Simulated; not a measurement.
# What other settings do to the phonons of Li2Sc (built on the sites of a database entry of ScCu2)

Wanted: the effect of changed and faulty phonon settings on Li2Sc (built on the sites of a database entry of ScCu2).

Main program and level: unnamed code; DFT PBEsol, scalar-relativistic, plane waves, PAW.

The structure was built from a prototype and need not be the compound's stable phase.

### 1. The starting structure

It takes space group I4/mmm (No. 139, tetragonal). Conventional cell: a = 3.408 Å, b = 3.408 Å, c = 10.284 Å, α = 90.00°, β = 90.00°, γ = 90.00°. Sc has 10 Li at 3.06 to 3.25 Å and 4 Sc at 3.41 Å nearest. Li has 4 Li at 2.77 Å and 5 Sc at 3.06 to 3.25 Å nearest. Farther neighbours are not listed.

### 2. Linear response at the zone centre

The cell comes from relaxations at this level that are not shown. The zone centre comes first: it holds the modes that light can see, as far as symmetry allows. No field response is asked, since the mesh shows no gap.

File input.yaml:

```yaml
crystal:
  lattice:
    - [-1.704116303, 1.704116303, 5.1417769787]
    - [1.704116303, -1.704116303, 5.1417769787]
    - [1.704116303, 1.704116303, -5.1417769787]
  atoms:
    - { symbol: Sc, position: [0.0, 0.0, 0.0] }
    - { symbol: Li, position: [0.6838919087, 0.6838919087, 0.0] }
    - { symbol: Li, position: [0.3161080913, 0.3161080913, 0.0] }
kpoints:
  mp_grid: { grid: [20, 20, 20] }
hamiltonian:
  xc: pbesol
scf:
  occupations: { method: methfessel_paxton, width: 0.2 }
output:
  eigenvalues: true
phonons:
  method: dfpt
```

Started as:

```console
$ dft run input.yaml --threads 8 --pin off --max-ram 14336MiB --backend cpu --events-out ev --progress --plain --runs-dir out
```

Numbers of over 12 decimals in the logs are rounded to 6 here.

What it wrote:

```text
zone centre: on kpoints.mp_grid the ground state, and the responses unless they are solved on pairs of k-points, stand on 1166 of the mesh's 8000 k-points, reduced under 4 symmetry operations, with k and −k counted as one. Each operation leaves every solved displacement unchanged or reverses it
Engine: dft, aarch64-unknown-linux-gnu
Pseudopotentials: kind: paw
Pseudopotential: Sc, paw, valence charge 11, recommended cutoff 420 eV (normal), Sc.paw
Pseudopotential: Li, paw, valence charge 3, recommended cutoff 420 eV (normal), Li.paw
Functional definition: PBEsol
  exchange = pbesol_x
  correlation = pbesol_c
Crystal: 3 atoms, lattice volume = 59.727 Å³
Basis set: ecut = 420 eV, 1177 PW (Γ), exchange–correlation on 80×80×80 points (8 copies of the dense FFT grid, shifted against one another)
Bands: 13, of which v1, the nominal top of the filled ones, is band 9 counted from 1 (8 counted from 0)
Symmetry: 16 space group operations
k-points: 1166 of 8000 (irreducible under 4 space group operations, time reversal used)
Non-local potential: Sc, projectors of the file, l = 0: 3, l = 1: 2, l = 2: 3, l = 3: 1
Non-local potential: Li, projectors of the file, l = 0: 3, l = 1: 2, l = 2: 1
PAW form: soft (Blöchl's): semilocal exchange-correlation on the pseudo side does not see the compensation charge
PAW frozen core: Sc, regenerated for the run's functional, and the local potential with it (the file was generated under x = pbe(κ = 0.804, μ = 0.219515), c = pbe(β = 0.066725))
PAW one-centre angular grid: Sc, 590 points (default); XC on 64 Gauss nodes
PAW one-centre angular grid: Li, 110 points (default); XC on 64 Gauss nodes
Initial density: superposition of atomic densities (neutral atoms: chi_scale 0, normalization atom), corrected by the library's trained network
Initial wavefunctions: pseudopotential atomic-orbital guess
Functional: x = pbesol(κ = 0.804, μ = 0.123457), c = pbesol(β = 0.046)
SCF iter   1: F=—  HF=-2516.799939 eV  |F-HF|=—  |Δ(HF+E_count)|=         —  Δρ=4.53e-3  dr2=2.24e-2  ethr=1.77e-3  ⟨swp⟩=3.8  Hψ=62527  notcnv=0
preconditioner: auto → Kerker (q_TF=auto, 2.213 Å⁻¹)  [metal: Δε(μ)=0.001 eV  Ē_g=2.666 eV  σ=0.200 eV  W_gap=0.00  n_scr=10 (ndim 8)  ℏωp=10.7 eV  f_vac=0.000  D(μ)=2.32/eV (n_scr^D=24)]
SCF iter   2: F=—  HF=-2516.795098 eV  |F-HF|=—  |Δ(HF+E_count)|=   4.84e-3  S|Δr|=    0.00e0  Δρ=1.23e-3  dr2=8.44e-4  ethr=1.32e-4  ⟨swp⟩=1.0  Hψ=24486  notcnv=0
SCF iter   3: F=—  HF=-2516.794828 eV  |F-HF|=—  |Δ(HF+E_count)|=   2.70e-4  S|Δr|=    0.00e0  Δρ=5.70e-4  dr2=2.57e-4  ethr=4.96e-6  ⟨swp⟩=2.2  Hψ=19222  notcnv=0
SCF iter   4: F=—  HF=-2516.794778 eV  |F-HF|=—  |Δ(HF+E_count)|=   5.00e-5  S|Δr|=    0.00e0  Δρ=1.41e-4  dr2=2.13e-5  ethr=1.51e-6  ⟨swp⟩=2.1  Hψ=23953  notcnv=0
SCF iter   5: F=—  HF=-2516.794772 eV  |F-HF|=—  |Δ(HF+E_count)|=   5.63e-6  S|Δr|=    0.00e0  Δρ=2.11e-5  dr2=3.06e-7  ethr=1.25e-7  ⟨swp⟩=2.0  Hψ=17217  notcnv=0
SCF iter   6: F=—  HF=-2516.794774 eV  |F-HF|=—  |Δ(HF+E_count)|=   1.79e-6  S|Δr|=    0.00e0  Δρ=6.54e-6  dr2=2.78e-8  ethr=1.80e-9  ⟨swp⟩=2.0  Hψ=17699  notcnv=0
SCF iter   7: F=—  HF=-2516.794774 eV  |F-HF|=—  |Δ(HF+E_count)|=   1.18e-9  S|Δr|=    0.00e0  Δρ=1.34e-6  dr2=2.09e-9  ethr=1.64e-10  ⟨swp⟩=2.9  Hψ=27893  notcnv=0
SCF iter   8: F=—  HF=-2516.794774 eV  |F-HF|=—  |Δ(HF+E_count)|=  1.41e-10  S|Δr|=    0.00e0  Δρ=2.91e-7  dr2=9.59e-11  ethr=1.23e-11  ⟨swp⟩=1.7  Hψ=16199  notcnv=0
SCF iter   9: F=-2516.794774 eV  HF=-2516.794774 eV  |F-HF|=4.09e-12  |Δ(HF+E_count)|=  1.00e-11  S|Δr|=    0.00e0  Δρ=7.99e-8  dr2=6.21e-12  ethr=1.00e-12  ⟨swp⟩=4.5  Hψ=52516  notcnv=0
SCF 1 converged in 9 iterations: F = -2516.794774 eV  dr2 = 6.21e-12
  greatest PAW one-centre occupation: 1.000 electrons in one spin orbital (limit 2), on the Li atom at site 2 (counted from 0), in its partial waves of l = 0
DFPT response loops at Γ: preconditioner auto → Kerker (q_TF=auto, 2.213 Å⁻¹) (partly filled bands, converged f_vac=0.000); β = 1.00, the filter's whole step (`scf.mixing.beta` (0.50) is not read by the response loops under this deck's `scf.mixing.preconditioner`; to damp them name `kerker` or `kerker_dos`, under which they read `scf.mixing.beta`, and type it under 1.00, their step now; both keys bind the ground state too); Broyden in place of MSR1
SCF converged after 9 iterations
Stability not checked: this state was not tested for a lower state beside it, because cold or Methfessel-Paxton smearing, or corrected tetrahedra, fill the levels in a way that the test cannot read (fill_not_monotonic; see scf.lower_state_search)
Free energy (F): -2516.794774 eV
Harris-Foulkes:  -2516.794774 eV  (|F-HF|=4.09e-12)
Internal energy: -2516.800467 eV  (E = F + TS)
E sigma→0 (E₀):  -2516.796197 eV
Entropy (-TS):   0.005693 eV (1.898 meV/atom)
Fermi energy:    4.649688 eV
--- Per-component energies (eV) ---
  E_band       = -379.687361
  E_kinetic    = 302.140624
  E_local      = -1279.385284  (includes V_loc(G=0)·N_el)
  E_nonlocal   = 18.320353
  E_hartree    = 435.777214
  E_xc         = -122.547533
  E_vxc        = -153.384484  (∫ρ·V_xc dr)
  E_paw        = -971.141053  (= ΣΔE_a)
  E_vpaw       = -138.933110  (= ΣTr[D̂ρ^β])
  E_aug_tail   = 0.000031  (compensation charges beyond the density's cutoff)
  E_ewald      = -900.093843
  E_core_change = 0.129025  (= ΣΔE_core)
  E_smearing   = 0.005693  (= −TS)
  E_closure    = -0.000000  (closes the sum)
  Σ components = -2516.794774   (vs F -2516.794774, Δ=0.00e0)
--- Band table (eV; the first three rows and the last of 1166) ---
  k-point 0: bands = [... 5 lower, -23.8987, 0.2574, 3.6834, 4.7136, 5.2029, 6.3700, 6.3700, 7.2046]
  k-point 1: bands = [... 5 lower, -23.9016, 0.3193, 3.7302, 4.7393, 5.1653, 6.3038, 6.4433, 7.1437]
  k-point 2: bands = [... 5 lower, -23.9101, 0.5029, 3.8668, 4.8169, 5.0809, 6.1131, 6.6337, 6.9620]
  k-point 1165: bands = [... 5 lower, -23.8987, 0.9558, 2.1525, 4.6735, 5.3738, 6.5602, 6.5602, 7.2072]
--- Phonons (Γ-DFPT): 4 representative perturbations + reference, on 1166 of 8000 k-points (Σ response iterations 12) ---
  k mesh reduced under 4 symmetry operations, with k and −k counted as one. Each operation leaves every solved displacement unchanged or reverses it
  ASR residual: 1.185e-4 → 0.000e0 eV/Å²; symmetrization residual: 4.801e-7 eV/Å²
  ASR residual per site (eV/Å²): 1.18e-4 8.24e-6 8.24e-6
  Γ frequencies (cm⁻¹): 0.00 0.00 0.00 234.23 234.23 242.27 327.23 373.64 373.64
  non-analytic LO–TO correction: not included (Born effective charges unavailable; polar crystals: no LO–TO splitting at Γ)
```

The job ended after 2.4 min (8 threads of Arm Neoverse N1, shared host; peak memory 3.1 GiB; 17 min of CPU time).

Numbers from this step:

| Quantity | Value |
| --- | --- |
| volume per atom | 19.91 Å³ |
| gap on the k-mesh | 0 eV |
| sum-rule residual before enforcement | 1.18e-4 eV/Å² |
| point group | 4/mmm |
| highest optical mode at the zone centre (no LO-TO term) | 373.6 cm⁻¹ |
| lowest optical zone-centre mode | 234.2 cm⁻¹ |

Patterns of degenerate modes are one choice out of their space. The modes at Γ (shares of kinetic energy by element, %):

```tsv
mode	frequency (cm⁻¹)	symmetry	Sc %	Li %
1	0.0	acoustic	76	24
2	0.0	acoustic	76	24
3	0.0	acoustic	76	24
4	234.2	Eu	24	76
5	234.2	Eu	24	76
6	242.3	A2u	24	76
7	327.2	A1g	0	100
8	373.6	Eg	0	100
9	373.6	Eg	0	100
```

Displacements in mode 4 (234.2 cm⁻¹), the largest set to 1:
```
Sc1  0.00 -0.31  0.00
Li2  0.00  1.00  0.00
Li3  0.00  1.00  0.00
```

Displacements in mode 6 (242.3 cm⁻¹), the largest set to 1:
```
Sc1  0.00  0.00 -0.31
Li2  0.00  0.00  1.00
Li3  0.00  0.00  1.00
```

Before it was imposed, the acoustic sum rule was missed by 1.2e-4 eV/Å². Small misses are needed for a sound result but don't prove that mesh and cutoff are converged. The lowest optical mode is real, 234 cm⁻¹.

### 3. Phonons on a q mesh

Stability and thermal properties need the whole zone. Linear response on a 2×2×2 q mesh gives force constants as far as a supercell of that size would.

input.yaml: that of step 2 with these lines changed.

```diff
@@ -19 +19,10 @@
   method: dfpt
+  qmesh: [2, 2, 2]
+  temperatures: { t_max: 1000, t_step: 50 }
+  qpath:
+    path:
+      - [[0.0, 0.0, 0.0], [0.0, 0.0, 0.5], [0.25, 0.25, 0.25], [0.0, 0.5, 0.0], [0.0, 0.0, 0.0], [0.5, 0.5, -0.5], [0.27746073, 0.72253927, -0.27746073]]
+      - [[-0.27746073, 0.27746073, 0.27746073], [0.0, 0.0, 0.0]]
+      - [[0.0, 0.0, 0.5], [-0.05492145, 0.05492145, 0.5]]
+      - [[0.5, 0.5, -0.05492145], [0.5, 0.5, -0.5]]
+    npoints: 10
```

What it wrote:

```text
[...]
Crystal: 3 atoms, lattice volume = 59.727 Å³
Basis set: ecut = 420 eV, 1177 PW (Γ), exchange–correlation on 80×80×80 points (8 copies of the dense FFT grid, shifted against one another)
Bands: 13, of which v1, the nominal top of the filled ones, is band 9 counted from 1 (8 counted from 0)
Symmetry: 16 space group operations
k-points: 641 of 8000
[...]
SCF iter   1: F=—  HF=-2516.799936 eV  |F-HF|=—  |Δ(HF+E_count)|=         —  Δρ=4.53e-3  dr2=2.24e-2  ethr=1.77e-3  ⟨swp⟩=3.8  Hψ=34351  notcnv=0
[...]
SCF iter   9: F=-2516.794774 eV  HF=-2516.794774 eV  |F-HF|=4.09e-12  |Δ(HF+E_count)|=  9.09e-12  S|Δr|=    0.00e0  Δρ=8.01e-8  dr2=6.24e-12  ethr=1.00e-12  ⟨swp⟩=4.5  Hψ=28826  notcnv=0
SCF 1 converged in 9 iterations: F = -2516.794774 eV  dr2 = 6.24e-12
[...]
phonons: the bands overlap, so this run is a metal and interpolates without the dipole-dipole term. If the crystal is really an insulator or semiconductor, its LO-TO splitting is missing
NSCF: frozen V_eff on 641 k-points
[...]
DFPT response loops at q = (0, 0, 0) (fractional): preconditioner auto → Kerker (q_TF=auto, 2.213 Å⁻¹) (partly filled bands, converged f_vac=0.000); β = 1.00, the filter's whole step (`scf.mixing.beta` (0.50) is not read by the response loops under this deck's `scf.mixing.preconditioner`; to damp them name `kerker` or `kerker_dos`, under which they read `scf.mixing.beta`, and type it under 1.00, their step now; both keys bind the ground state too); Broyden in place of MSR1
[...]
SCF converged after 9 iterations
[...]
Free energy (F): -2516.794774 eV
[...]
Internal energy: -2516.800467 eV  (E = F + TS)
E sigma→0 (E₀):  -2516.796197 eV
Entropy (-TS):   0.005693 eV (1.898 meV/atom)
Fermi energy:    4.649688 eV
[...]
--- Band table (eV; the first three rows and the last of 641) ---
  k-point 0: bands = [... 5 lower, -23.8987, 0.2574, 3.6834, 4.7136, 5.2029, 6.3700, 6.3700, 7.2046]
  k-point 1: bands = [... 5 lower, -23.9016, 0.3193, 3.7302, 4.7393, 5.1653, 6.3038, 6.4433, 7.1437]
  k-point 2: bands = [... 5 lower, -23.9101, 0.5029, 3.8668, 4.8169, 5.0809, 6.1131, 6.6337, 6.9620]
  k-point 640: bands = [... 5 lower, -23.8987, 0.9558, 2.1525, 4.6735, 5.3738, 6.5602, 6.5602, 7.2072]
--- Phonons (Γ-DFPT): 4 representative perturbations + reference (Σ response iterations 12) ---
  ASR residual: 1.310e-4 → 0.000e0 eV/Å²; symmetrization residual: 3.544e-7 eV/Å²
  ASR residual per site (eV/Å²): 1.31e-4 8.13e-6 8.13e-6
  Γ frequencies (cm⁻¹): 0.00 0.00 0.00 234.23 234.23 242.27 327.23 373.64 373.64
--- Phonons (arbitrary-q DFPT): 4 irreducible q on the 2×2×2 mesh ---
  q = [0.0000, 0.0000, 0.0000] (star 1, of the zone-centre solve; hermiticity 3.06e-7, symmetrization 1.27e-13): -0.00 0.00 0.00 234.23 234.23 242.27 327.23 373.64 373.64
  q = [0.0000, 0.0000, -0.5000] (star 2, 4 solved perturbations in 6556 linear systems a pass and spin channel, the states on 2112 of 8000 k-point pairs; hermiticity 2.37e-7, symmetrization 3.70e-13): 111.52 112.42 163.39 214.73 246.01 301.00 330.87 362.98 367.60
  q = [0.0000, -0.5000, 0.0000] (star 4, 6 solved perturbations on 2112 of 8000 k-point pairs; hermiticity 6.68e-7, symmetrization 1.72e-13): 85.20 97.24 119.50 233.84 237.74 305.06 313.23 356.99 362.86
[...]
sum rule: each row above includes the acoustic sum rule's correction from the zone centre's row sums; it moved no ω² by more than (0.89 cm⁻¹)²
  mesh force constants: q→R imaginary residual 1.19e-17; ASR residual 1.310e-4 → 0.000e0 eV/Å²; symmetrization residual 1.776e-15 eV/Å²
  interpolated dispersion: 94 rows × 9 modes
  density of states and harmonic sums: on the 20×20×26 q-mesh, interpolated from the force constants of a 2×2×2 supercell (no non-analytic term)
  largest difference from the sums on the solved wave vectors: F 7.96e-2 eV, S 1.12e-4 and C_V 3.23e-5 eV/K
  zero-point energy: 0.131003 eV/cell   skipped modes (ω ≤ 0): 3   left out of the sums: 3.21e-5 of the cell's modes: C_V's classical limit lies that fraction below 3 k_B per atom; for a crystal, a wire or a layer, F and S can be off by more, and a phonons.interpolated_qmesh denser along its periods is the remedy for the sampling
```

Run time: 12 min. Hardware: 8 threads; peak memory 4.1 GiB.

Numbers from this step:

```yaml
sum_rule_residual_before_enforcement: 1.31e-4 eV/Å²
lowest_frequency_on_the_path: 0 cm⁻¹
highest_frequency_on_the_path_or_at_a_solved_wavevector: 385.6 cm⁻¹
mean_frequency: 234.8 cm⁻¹
debye_temperature_second_moment: 479 K
logarithmic_mean_frequency: 204.7 cm⁻¹
lowest_mode_on_the_q_mesh_acoustic_modes_at_gamma_apart: 83.41 cm⁻¹
zero_point_energy_per_atom: 43.67 meV
heat_capacity_at_300_k: 22.10 J/(mol atoms K)
vibrational_entropy_at_300_k: 26.91 J/(mol atoms K)
edges_of_the_widest_gap_between_branches_on_path_and_mesh: 163.4, 213.9 cm⁻¹
```

Frequencies (cm⁻¹) solved at each irreducible wavevector; negative means imaginary. Frequencies by wavevector, by row:

```tsv
q in reciprocal lattice units	star	mode 1	mode 2	mode 3	mode 4	mode 5	mode 6	mode 7	mode 8	mode 9
0 0 0	1	0	0	0	234.2	234.2	242.3	327.2	373.6	373.6
0 0 -0.5	2	111.5	112.4	163.4	214.7	246	301	330.9	363	367.6
0 -0.5 0	4	85.2	97.2	119.5	233.8	237.7	305.1	313.2	357	362.9
-0.5 -0.5 -0.5	1	83.4	83.4	103.8	213.9	213.9	251.7	362.5	385.6	385.6
```

Symmetry leaves 4 wavevectors to solve. The lowest mode among them, the acoustic zeros apart, lies at q = (-0.5, -0.5, -0.5) and is real, 83.4 cm⁻¹.

(Continued in part 2 of 2.)

[Logs are printed without paths, hosts, clocks, repeated set-up lines and the standing remarks that a program may print on its own settings, such as how far it seeks lower states.]

[Hosts, paths, dates, database ids (printed as entryN), source tags and the programs' standing remarks are cut or masked in the printed files.]
